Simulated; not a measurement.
The compound is Te2Pt (1T sheet).

The cell holds 3 atoms: 1 Pt and 2 Te. Cell: a = 3.973 Å, b = 3.973 Å, c = 30.559 Å, α = 90.0°, β = 90.0°, γ = 120.0°. Vacuum lies along c.

```
Pt Te
1.0
     0.00000    2.80909    2.80909
     2.80909   -2.80909    0.00000
    17.64339   17.64339  -17.64339
Pt Te
1 2
Direct
  0.00000 0.00000 0.31708
  0.33333 0.66667 0.36207
  0.66667 0.33333 0.27210
```

The structure was relaxed with PBEsol. The structure was generated from a model, not taken from a measurement. The runs that relaxed it are not among those shown. The program's search for lower electronic states was switched off, so nothing shows that the state found is the lowest. Spin-orbit coupling is left out unless a run names it. PAW set soft_2, made with PBE.

A constrained-RPA run (non-magnetic PBEsol; Pt t2g + anion p, bands v9 to v1, 6×6×1 mesh, medium accuracy) builds 9 functions on bands 6.4 eV wide, with 18.0 electrons in the window. The bare on-site interaction is 14.8 eV and the bare J 0.61 eV.

**Question.** Estimate U, U′ and J.

On the Pt t2g shell, U = 2.91 eV (20 % of the bare value), U′ = 2.05 eV, J = 0.42 eV.

The parent state is non-magnetic and the interaction static (zero frequency); U depends on the window and the orbitals, so it belongs to this model alone. Spin-orbit coupling, which is strong for atoms this heavy, is left out. A window that holds the anion p bands defines a model with explicit ligands; its U belongs to that model and is not the U of DFT+U.

The run (SCF and constrained RPA, PBEsol, Te2Pt, 3 atoms, k-mesh 6×6×1, cutoff 420 eV, screening k-mesh 6×6×1) took 6.6 min on 8 threads of Arm Neoverse V2, shared host.

[Paths, hosts, dates, memory and timing lines, banners, echoed tables and standing remarks are left out of the program output.]

[Logs are printed without paths, hosts, clocks, repeated set-up lines and the standing remarks that a program may print on its own settings, such as how far it seeks lower states.]

[Runs of the session that timed out or met a known fault of the program may be left out.]

[Hosts, paths, dates, database ids (printed as entryN), source tags and the programs' standing remarks are cut or masked in the printed files.]
